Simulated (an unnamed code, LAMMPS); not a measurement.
# Liquid N-methylformamide at 298 K (108 atoms) in motion, part 2 of 4

Aim: follow liquid N-methylformamide at 298 K (108 atoms) for a short time with forces from DFT, then look at structure and electrons in the last frame.

unnamed code; Kohn-Sham DFT, PBE+D3(BJ), PAW (set soft_2), plane waves.

The cell: 24 C, 12 N, 12 O and 60 H. The network of contacts between molecules at the start is that of the classical potential that made the cell. The density was typed from a rule of thumb and may lie off the real one at this temperature. The Brillouin zone is sampled at Γ only, in a cell whose shortest periodic width is 11 Å.

So far. Step 3 (Single point at the start): Neighbours are counted within 1.34 Å (H-C), 1.27 Å (H-N), 1.79 Å (C-N), 1.68 Å (C-O).

### 4. Dynamics at 298 K

Without a thermostat the total energy must stay constant, which tests forces and time step. The time step is 0.5 fs, short enough for the stretching of bonds to hydrogen.

input.yaml

```yaml
crystal:
  lattice:
    - [10.55022, 0.0, 0.0]
    - [0.0, 10.55022, 0.0]
    - [0.0, 0.0, 10.55022]
  atoms:
    [... the 108 atom lines of step 3 ...]
kpoints:
  mp_grid: { grid: [1, 1, 1] }
hamiltonian:
  xc: pbe
  dispersion: d3bj
scf:
  occupations: { method: gaussian, width: 0.025 }
output:
  forces: true
md:
  timestep: 0.5
  n_steps: 658
  ensemble: nve
  temperature: 298
  initial_velocities: maxwell_boltzmann
  seed: 3844
```

Run with:

```bash
dft run input.yaml --threads 4 --pin off --max-ram 8192MiB --backend cpu --events-out ev --progress --plain --runs-dir out
```

Numbers of over 12 decimals in the logs are rounded to 6 here.

The program printed:

```text
Warning: md: disabling space-group detection — thermal motion breaks the input geometry's symmetry, so no spatial operation reduces the k-mesh or symmetrises the density; time reversal is kept, so that k and −k are solved as one point where they differ and the mesh holds both, and exact exchange and, on two spinor components, a DFT+U term hold to it where the run has them: [...]
[...]
Crystal: 108 atoms, lattice volume = 1174.315 Å³
Basis set: ecut = 420 eV, 22983 PW (Γ), exchange–correlation on 144×144×144 points (8 copies of the dense FFT grid, shifted against one another)
Bands: 252, of which v1, the nominal top of the filled ones, is band 144 counted from 1 (143 counted from 0)
Symmetry: 1 space group operations
k-points: 1
[...]
SCF iter   1: F=—  HF=-18402.132777 eV  |F-HF|=—  |Δ(HF+E_count)|=         —  Δρ=6.77e-3  dr2=4.69e-1  ethr=1.77e-3  ⟨swp⟩=6.0  Hψ=1166  notcnv=0  defer=24
[...]
SCF iter  10: F=-18402.049872 eV  HF=-18402.049872 eV  |F-HF|=1.16e-8  |Δ(HF+E_count)|=   3.02e-8  Δρ=2.27e-6  dr2=6.11e-8  ethr=3.47e-11  ⟨swp⟩=3.0  Hψ=767  notcnv=0
SCF 1 converged in 10 iterations: F = -18402.049872 eV  dr2 = 6.11e-8
[...]
md step     0: t =     0.00 fs  T =   298.0 K  F+E_penalty+E_count = -18402.04987193 eV  E_kin = 4.121584 eV  conserved = -18397.92828760 eV  (10 SCF iters)
[... from here on, the SCF cycles and remarks between the steps are left out ...]
md step     1: t =     0.50 fs  T =   298.7 K  F+E_penalty+E_count = -18402.06087402 eV  E_kin = 4.131100 eV  conserved = -18397.92977378 eV  (9 SCF iters)
md step     2: t =     1.00 fs  T =   302.1 K  F+E_penalty+E_count = -18402.10949687 eV  E_kin = 4.177602 eV  conserved = -18397.93189505 eV  (9 SCF iters)
md step     3: t =     1.50 fs  T =   305.8 K  F+E_penalty+E_count = -18402.16328617 eV  E_kin = 4.230128 eV  conserved = -18397.93315827 eV  (9 SCF iters)
md step     4: t =     2.00 fs  T =   308.7 K  F+E_penalty+E_count = -18402.20177556 eV  E_kin = 4.268920 eV  conserved = -18397.93285569 eV  (9 SCF iters)
md step     5: t =     2.50 fs  T =   310.6 K  F+E_penalty+E_count = -18402.22753746 eV  E_kin = 4.296169 eV  conserved = -18397.93136813 eV  (5 SCF iters)
md step     6: t =     3.00 fs  T =   313.2 K  F+E_penalty+E_count = -18402.26112590 eV  E_kin = 4.331403 eV  conserved = -18397.92972249 eV  (4 SCF iters)
md step     7: t =     3.50 fs  T =   317.9 K  F+E_penalty+E_count = -18402.32592061 eV  E_kin = 4.396963 eV  conserved = -18397.92895746 eV  (4 SCF iters)
md step     8: t =     4.00 fs  T =   325.6 K  F+E_penalty+E_count = -18402.43243119 eV  E_kin = 4.502841 eV  conserved = -18397.92959044 eV  (4 SCF iters)
md step     9: t =     4.50 fs  T =   335.4 K  F+E_penalty+E_count = -18402.57037846 eV  E_kin = 4.639019 eV  conserved = -18397.93135967 eV  (5 SCF iters)
md step    10: t =     5.00 fs  T =   345.5 K  F+E_penalty+E_count = -18402.71245276 eV  E_kin = 4.779040 eV  conserved = -18397.93341239 eV  (9 SCF iters)
md step    11: t =     5.50 fs  T =   353.7 K  F+E_penalty+E_count = -18402.82689714 eV  E_kin = 4.892043 eV  conserved = -18397.93485397 eV  (4 SCF iters)
md step    12: t =     6.00 fs  T =   358.3 K  F+E_penalty+E_count = -18402.89090721 eV  E_kin = 4.955646 eV  conserved = -18397.93526077 eV  (4 SCF iters)
md step    13: t =     6.50 fs  T =   358.8 K  F+E_penalty+E_count = -18402.89732982 eV  E_kin = 4.962530 eV  conserved = -18397.93479973 eV  (5 SCF iters)
md step    14: t =     7.00 fs  T =   355.6 K  F+E_penalty+E_count = -18402.85264068 eV  E_kin = 4.918677 eV  conserved = -18397.93396386 eV  (4 SCF iters)
md step    15: t =     7.50 fs  T =   349.7 K  F+E_penalty+E_count = -18402.76991541 eV  E_kin = 4.836735 eV  conserved = -18397.93318044 eV  (4 SCF iters)
md step    16: t =     8.00 fs  T =   342.0 K  F+E_penalty+E_count = -18402.66243655 eV  E_kin = 4.729859 eV  conserved = -18397.93257756 eV  (4 SCF iters)
md step    17: t =     8.50 fs  T =   333.3 K  F+E_penalty+E_count = -18402.54138229 eV  E_kin = 4.609333 eV  conserved = -18397.93204916 eV  (4 SCF iters)
md step    18: t =     9.00 fs  T =   324.3 K  F+E_penalty+E_count = -18402.41686023 eV  E_kin = 4.485351 eV  conserved = -18397.93150913 eV  (4 SCF iters)
md step    19: t =     9.50 fs  T =   315.8 K  F+E_penalty+E_count = -18402.29871238 eV  E_kin = 4.367681 eV  conserved = -18397.93103116 eV  (4 SCF iters)
md step    20: t =    10.00 fs  T =   308.3 K  F+E_penalty+E_count = -18402.19531770 eV  E_kin = 4.264624 eV  conserved = -18397.93069351 eV  (9 SCF iters)
md step    21: t =    10.50 fs  T =   302.4 K  F+E_penalty+E_count = -18402.11233591 eV  E_kin = 4.181841 eV  conserved = -18397.93049535 eV  (5 SCF iters)
md step    22: t =    11.00 fs  T =   298.0 K  F+E_penalty+E_count = -18402.05245520 eV  E_kin = 4.121939 eV  conserved = -18397.93051622 eV  (4 SCF iters)
md step    23: t =    11.50 fs  T =   295.2 K  F+E_penalty+E_count = -18402.01439431 eV  E_kin = 4.083543 eV  conserved = -18397.93085154 eV  (5 SCF iters)
[...]
md step   651: t =   325.50 fs  T =   365.9 K  F+E_penalty+E_count = -18402.99248273 eV  E_kin = 5.060504 eV  conserved = -18397.93197891 eV  (4 SCF iters)
md step   652: t =   326.00 fs  T =   357.5 K  F+E_penalty+E_count = -18402.87553441 eV  E_kin = 4.944867 eV  conserved = -18397.93066749 eV  (4 SCF iters)
md step   653: t =   326.50 fs  T =   349.1 K  F+E_penalty+E_count = -18402.75760018 eV  E_kin = 4.827949 eV  conserved = -18397.92965160 eV  (4 SCF iters)
md step   654: t =   327.00 fs  T =   341.7 K  F+E_penalty+E_count = -18402.65533251 eV  E_kin = 4.726089 eV  conserved = -18397.92924309 eV  (4 SCF iters)
md step   655: t =   327.50 fs  T =   336.0 K  F+E_penalty+E_count = -18402.57687026 eV  E_kin = 4.647639 eV  conserved = -18397.92923174 eV  (5 SCF iters)
md step   656: t =   328.00 fs  T =   332.3 K  F+E_penalty+E_count = -18402.52453948 eV  E_kin = 4.595357 eV  conserved = -18397.92918230 eV  (4 SCF iters)
md step   657: t =   328.50 fs  T =   330.5 K  F+E_penalty+E_count = -18402.50066734 eV  E_kin = 4.571683 eV  conserved = -18397.92898419 eV  (4 SCF iters)
md step   658: t =   329.00 fs  T =   331.1 K  F+E_penalty+E_count = -18402.50895299 eV  E_kin = 4.579981 eV  conserved = -18397.92897237 eV  (9 SCF iters)
SCF converged after 9 iterations
Free energy (F): -18402.508953 eV
[...]
Internal energy: -18402.508953 eV  (E = F + TS)
E sigma→0 (E₀):  -18402.508953 eV
Fermi energy:    1.135424 eV
[...]
--- Forces (eV/Å), atoms counted from 1 ---
  atom   1  C      0.47182618    -0.45316307    -0.97400441
  atom   2  N     -1.70938759    -2.22913005    -0.07837516
  atom   3  C     -4.14474702     0.71714645     1.96442920
  atom   4  O      3.91333725     0.54417420    -1.77526017
  atom   5  H     -0.30381474    -0.11594609    -0.07392711
  atom   6  H      1.00835068     0.39099623     1.56956697
  atom   7  H     -0.61419177     0.72094931    -0.57441177
  atom   8  H      0.91412150     0.91930456     0.06614442
  atom   9  H      0.39564534    -0.54284457    -0.31858858
  atom  10  C      0.87392008     1.98950274     1.58471260
  atom  11  N      0.56706954    -1.92329168     1.42649391
  atom  12  C     -0.18228915     2.69415944    -0.55924142
  atom  13  O      0.28359868    -1.10388387     1.25053993
  atom  14  H     -0.27991468     0.75858354    -1.32061575
[...]
atom 107  H      0.36751259     0.49723863    -0.33120786
  atom 108  H      0.33706263     0.66142301    -0.08095386
  max |Σ_I F_I| component: 2.02e-5 eV/Å
--- MD trajectory: 658 steps, t = 0.0 → 329.0 fs ---
  final state: T = 331.1 K   F+E_penalty+E_count = -18402.50895299 eV   E_kin = 4.579981 eV
  conserved energy: peak-to-peak 1.403e-2 eV (1.299e-4 eV/atom) over 329.0 fs
```

It took 34 min on 4 threads of Arm Neoverse V2, shared host; peak memory 1.2 GiB; 2.2 h of CPU time.

The program notes that it switched symmetry off.

Rows from the run:

| time (fs) | T (K) | potential (meV/atom) | conserved (meV/atom) |
| --- | --- | --- | --- |
| 0.0 | 298 | 0.0 | 0.00 |
| 22.0 | 328 | -3.9 | -0.03 |
| 44.0 | 329 | -3.9 | -0.02 |
| 66.0 | 341 | -5.6 | -0.06 |
| 87.5 | 363 | -8.4 | -0.07 |
| 109.5 | 352 | -7.0 | -0.06 |
| 131.5 | 324 | -3.3 | -0.02 |
| 153.5 | 304 | -0.8 | -0.04 |
| 175.5 | 323 | -3.2 | -0.04 |
| 197.5 | 325 | -3.5 | 0.00 |
| 219.5 | 353 | -7.1 | -0.03 |
| 241.5 | 345 | -6.1 | -0.03 |
| 263.0 | 362 | -8.2 | -0.07 |
| 285.0 | 334 | -4.7 | -0.03 |
| 307.0 | 330 | -4.1 | -0.04 |
| 329.0 | 331 | -4.3 | -0.01 |

Mean square displacement from the first frame to the last: C 0.74 Å², N 0.64 Å², O 0.49 Å², H 1.7 Å².

Table of mean square displacement by time lag:

| time lag (fs) | C (Å²) | H (Å²) | N (Å²) | O (Å²) |
| --- | --- | --- | --- | --- |
| 0.5 | 2.0e-5 | 2.0e-4 | 1.5e-5 | 1.3e-5 |
| 7.0 | 0.00325 | 0.0256 | 0.00263 | 0.00237 |
| 14.0 | 0.00905 | 0.0597 | 0.00830 | 0.00794 |
| 21.0 | 0.0154 | 0.0781 | 0.0151 | 0.0159 |
| 27.5 | 0.0238 | 0.108 | 0.0233 | 0.0261 |
| 34.5 | 0.0348 | 0.151 | 0.0340 | 0.0393 |
| 41.5 | 0.0481 | 0.193 | 0.0458 | 0.0543 |
| 48.0 | 0.0628 | 0.236 | 0.0580 | 0.0706 |
| 55.0 | 0.0788 | 0.294 | 0.0720 | 0.0896 |
| 62.0 | 0.0952 | 0.351 | 0.0864 | 0.110 |
| 68.5 | 0.112 | 0.399 | 0.100 | 0.130 |
| 75.5 | 0.131 | 0.461 | 0.116 | 0.151 |
| 82.5 | 0.151 | 0.520 | 0.131 | 0.174 |
| 89.0 | 0.170 | 0.566 | 0.146 | 0.195 |
| 96.0 | 0.191 | 0.622 | 0.164 | 0.219 |
| 103.0 | 0.212 | 0.690 | 0.182 | 0.244 |
| 109.5 | 0.234 | 0.752 | 0.198 | 0.267 |
| 116.5 | 0.258 | 0.812 | 0.216 | 0.291 |
| 123.5 | 0.282 | 0.874 | 0.232 | 0.315 |
| 130.0 | 0.304 | 0.932 | 0.246 | 0.337 |
| 137.0 | 0.328 | 0.983 | 0.259 | 0.360 |
| 144.0 | 0.352 | 1.03 | 0.272 | 0.382 |
| 150.5 | 0.376 | 1.08 | 0.284 | 0.402 |
| 157.5 | 0.399 | 1.13 | 0.295 | 0.422 |
| 164.5 | 0.421 | 1.17 | 0.306 | 0.439 |

The drift taken off is the plain mean over atoms, not the centre of mass, so with hydrogen in the cell the heavy atoms' values at short lags are too large.

Over the second half of 329 fs the temperature averages 338 K with swings of 20 K r.m.s. The conserved energy stays within 0.13 meV/atom, peak to peak. From first frame to last H has the largest mean square displacement, 1.7 Å² at the end; the farthest move is 2.75 Å. The run spans 0.33 ps, too short for its means to be equilibrium values.

### 5. Distances and neighbours late in the run

The g(r) is a mean over the second half; what follows it is taken at the last frame.

Bonds before and after, by the cutoffs listed below:

| pair | bonds before | bonds after | mean before (Å) | mean after (Å) | spread before (Å) | spread after (Å) |
| --- | --- | --- | --- | --- | --- | --- |
| H-C | 48 | 48 | 1.104 | 1.106 | 0.027 | 0.029 |
| H-N | 12 | 12 | 1.008 | 1.028 | 0.032 | 0.029 |
| C-N | 24 | 24 | 1.400 | 1.411 | 0.043 | 0.057 |
| C-O | 12 | 12 | 1.216 | 1.215 | 0.021 | 0.024 |

Density 1.00 g/cm³, 10.87 Å³ an atom.

Mean of 14 frames. Pair distribution functions g(r), in bins of 0.2 Å:

| r (Å) | total | H-H | H-C | H-N | H-O | C-C | C-N |
| --- | --- | --- | --- | --- | --- | --- | --- |
| 0.90 | 0.17 | 0.00 | 0.00 | 1.42 | 0.00 | 0.00 | 0.00 |
| 1.10 | 4.02 | 0.00 | 12.85 | 5.96 | 0.00 | 0.00 | 0.00 |
| 1.30 | 1.04 | 0.00 | 0.00 | 0.00 | 0.00 | 0.00 | 10.65 |
| 1.50 | 0.46 | 0.01 | 0.00 | 0.00 | 0.02 | 0.00 | 9.20 |
| 1.70 | 0.63 | 1.92 | 0.00 | 0.00 | 0.30 | 0.00 | 0.00 |
| 1.90 | 0.61 | 1.17 | 0.29 | 0.59 | 0.87 | 0.00 | 0.00 |
| 2.10 | 1.55 | 0.50 | 1.35 | 6.27 | 2.36 | 0.00 | 0.00 |
| 2.30 | 0.69 | 1.08 | 0.19 | 0.31 | 0.62 | 0.41 | 0.00 |
| 2.50 | 0.64 | 0.78 | 0.39 | 0.12 | 1.18 | 2.78 | 0.00 |
| 2.70 | 0.68 | 0.82 | 0.73 | 0.35 | 1.12 | 0.03 | 0.00 |
| 2.90 | 0.90 | 1.06 | 0.92 | 0.49 | 1.09 | 0.00 | 0.00 |
| 3.10 | 0.92 | 0.84 | 1.20 | 0.63 | 1.61 | 0.21 | 0.23 |
| 3.30 | 0.97 | 0.92 | 1.41 | 0.62 | 1.30 | 0.43 | 0.34 |
| 3.50 | 0.97 | 0.99 | 1.10 | 0.75 | 1.04 | 0.83 | 0.68 |
| 3.70 | 1.11 | 1.12 | 0.97 | 0.92 | 1.20 | 1.37 | 1.43 |
| 3.90 | 1.15 | 1.17 | 0.99 | 1.21 | 1.22 | 1.38 | 1.39 |
| 4.10 | 1.09 | 1.07 | 1.10 | 1.31 | 0.95 | 1.23 | 1.11 |
| 4.30 | 1.03 | 1.02 | 1.03 | 1.10 | 0.93 | 1.41 | 1.14 |
| 4.50 | 1.02 | 0.94 | 0.99 | 1.17 | 0.85 | 1.25 | 1.11 |
| 4.70 | 1.07 | 1.04 | 1.03 | 1.06 | 1.00 | 1.29 | 1.28 |
| 4.90 | 1.07 | 1.10 | 1.02 | 1.05 | 0.88 | 1.17 | 1.06 |
| 5.10 | 0.99 | 1.02 | 0.97 | 1.02 | 0.79 | 1.06 | 1.36 |

Bonds by pair of elements; cutoffs follow the first minimum of g(r), held within bounds set by covalent radii, and pairs that aren't listed don't count as bonded:

| pair A-B | cutoff (Å) | bonds | mean length (Å) | spread (Å) | shortest (Å) | B about A | A about B |
| --- | --- | --- | --- | --- | --- | --- | --- |
| H-C | 1.34 | 48 | 1.11 | 0.029 | 1.04 | 0.8 | 2 |
| H-N | 1.27 | 12 | 1.03 | 0.029 | 0.963 | 0.2 | 1 |
| C-N | 1.79 | 24 | 1.41 | 0.057 | 1.31 | 1 | 2 |
| C-O | 1.68 | 12 | 1.22 | 0.024 | 1.18 | 0.5 | 1 |

How many atoms have how many bonded neighbours:

| element | mean | 1 | 3 | 4 |
| --- | --- | --- | --- | --- |
| C | 3.5 | 0 | 12 | 12 |
| H | 1 | 60 | 0 | 0 |
| N | 3 | 0 | 12 | 0 |
| O | 1 | 12 | 0 | 0 |

Bond angles, per cent of each kind in bins of 5°:

| angle (°) | H-C-N | H-C-H | C-N-H | N-C-O | H-C-O |
| --- | --- | --- | --- | --- | --- |
| 95–100 | 0.0 | 2.8 | 0.0 | 0.0 | 0.0 |
| 100–105 | 10.4 | 33.3 | 0.0 | 0.0 | 0.0 |
| 105–110 | 27.1 | 22.2 | 8.3 | 0.0 | 0.0 |
| 110–115 | 45.8 | 36.1 | 12.5 | 0.0 | 0.0 |
| 115–120 | 16.7 | 5.6 | 41.7 | 0.0 | 0.0 |
| 120–125 | 0.0 | 0.0 | 33.3 | 41.7 | 58.3 |
| 125–130 | 0.0 | 0.0 | 4.2 | 50.0 | 41.7 |
| 130–135 | 0.0 | 0.0 | 0.0 | 8.3 | 0.0 |

Bond angles (no mean is given where the spread exceeds 20°):

| angle | count | mean (°) | spread (°) |
| --- | --- | --- | --- |
| H-C-N | 48 | 111 | 4 |
| H-C-H | 36 | 108 | 5.1 |
| C-N-H | 24 | 118 | 4.7 |
| N-C-O | 12 | 125 | 2.9 |
| H-C-O | 12 | 124 | 2.5 |

Bond length by coordination (bonds to H left out):

| element | coordination | atoms | mean bond length (Å) |
| --- | --- | --- | --- |
| C | 3 | 12 | 1.29 |
| C | 4 | 12 | 1.46 |

First main peaks of g(r), for some of the pairs, lie near 1.8 Å (H-H), 1.1 Å (H-C), 1.0 Å (H-N), 2.0 Å (H-O), 2.5 Å (C-C) and 1.4 Å (C-N). Counting bonds as in the table, 50 % of C atoms have 3 and as many 4, all H atoms have 1, all N atoms have 3 and all O atoms have 1 bonded neighbour. The H-C-N angle averages 111° with a spread of 4°.

(Part 2 of 4 ends here.)

[Logs are printed without paths, hosts, clocks, repeated set-up lines and the standing remarks that a program may print on its own settings, such as how far it seeks lower states.]

[Hosts, paths, dates, database ids (printed as entryN), source tags and the programs' standing remarks are cut or masked in the printed files.]
